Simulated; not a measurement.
## GaAs (model cell, started as rocksalt type): from the cell to its phonons

It takes space group Fm-3m (No. 225, cubic). The conventional cell has a = 5.391 Å, b = 5.391 Å, c = 5.391 Å, α = 90.00°, β = 90.00°, γ = 90.00°. Ga has 6 As at 2.70 Å nearest. Nearest to As lie 6 Ga at 2.70 Å. Farther neighbours are not listed.

```yaml
method: DFT PBE, scalar-relativistic, plane waves, PAW; PAW set soft_1
program: unnamed code
settings_of_one_run: cutoff 420 eV, 16×16×16 k-mesh, 4×4×4 q-mesh, Methfessel-Paxton occupations, smearing width 0.2 eV, PAW set soft 1
cost: 4 runs, 7 min in all on 4 threads of AMD EPYC 9R14 (Zen 4), shared host (the runs of this entry)
notes: The structure was built from a prototype and need not be the compound’s stable phase. The program’s warnings: vibrations at or below zero. With no gap, or one that is small against the smearing, the frequencies hang on the k mesh and the smearing, most of all near Kohn anomalies. The starting cell was built on a prototype and not taken from a measurement, so the phase need not exist. These are harmonic frequencies at zero temperature: anharmonic shifts, linewidths and thermal expansion are left out.
space_group_after_relaxation_within_0p01_a: Fm-3m
volume_per_atom: 19.6 Å³
electronic_character: no gap on this mesh
highest_optical_mode_at_the_zone_centre_no_lo_to_term: 108 cm⁻¹
lowest_optical_zone_centre_mode: 108 cm⁻¹
lowest_mode_on_the_q_mesh_acoustic_modes_at_gamma_apart: 17.0 cm⁻¹
highest_frequency_on_the_path_or_at_a_solved_wavevector: 168 cm⁻¹
imaginary_modes_on_the_4x4x4_q_mesh: none
```

No mode is imaginary at the 8 irreducible wavevectors solved, but between them the interpolated path dips to 36.3i cm⁻¹, so stability is not settled. The optical modes at Γ form one degenerate level at 108 cm⁻¹.

[Logs are printed without paths, hosts, clocks, repeated set-up lines and the standing remarks that a program may print on its own settings, such as how far it seeks lower states.]

[Hosts, paths, dates, database ids (printed as entryN), source tags and the programs' standing remarks are cut or masked in the printed files.]
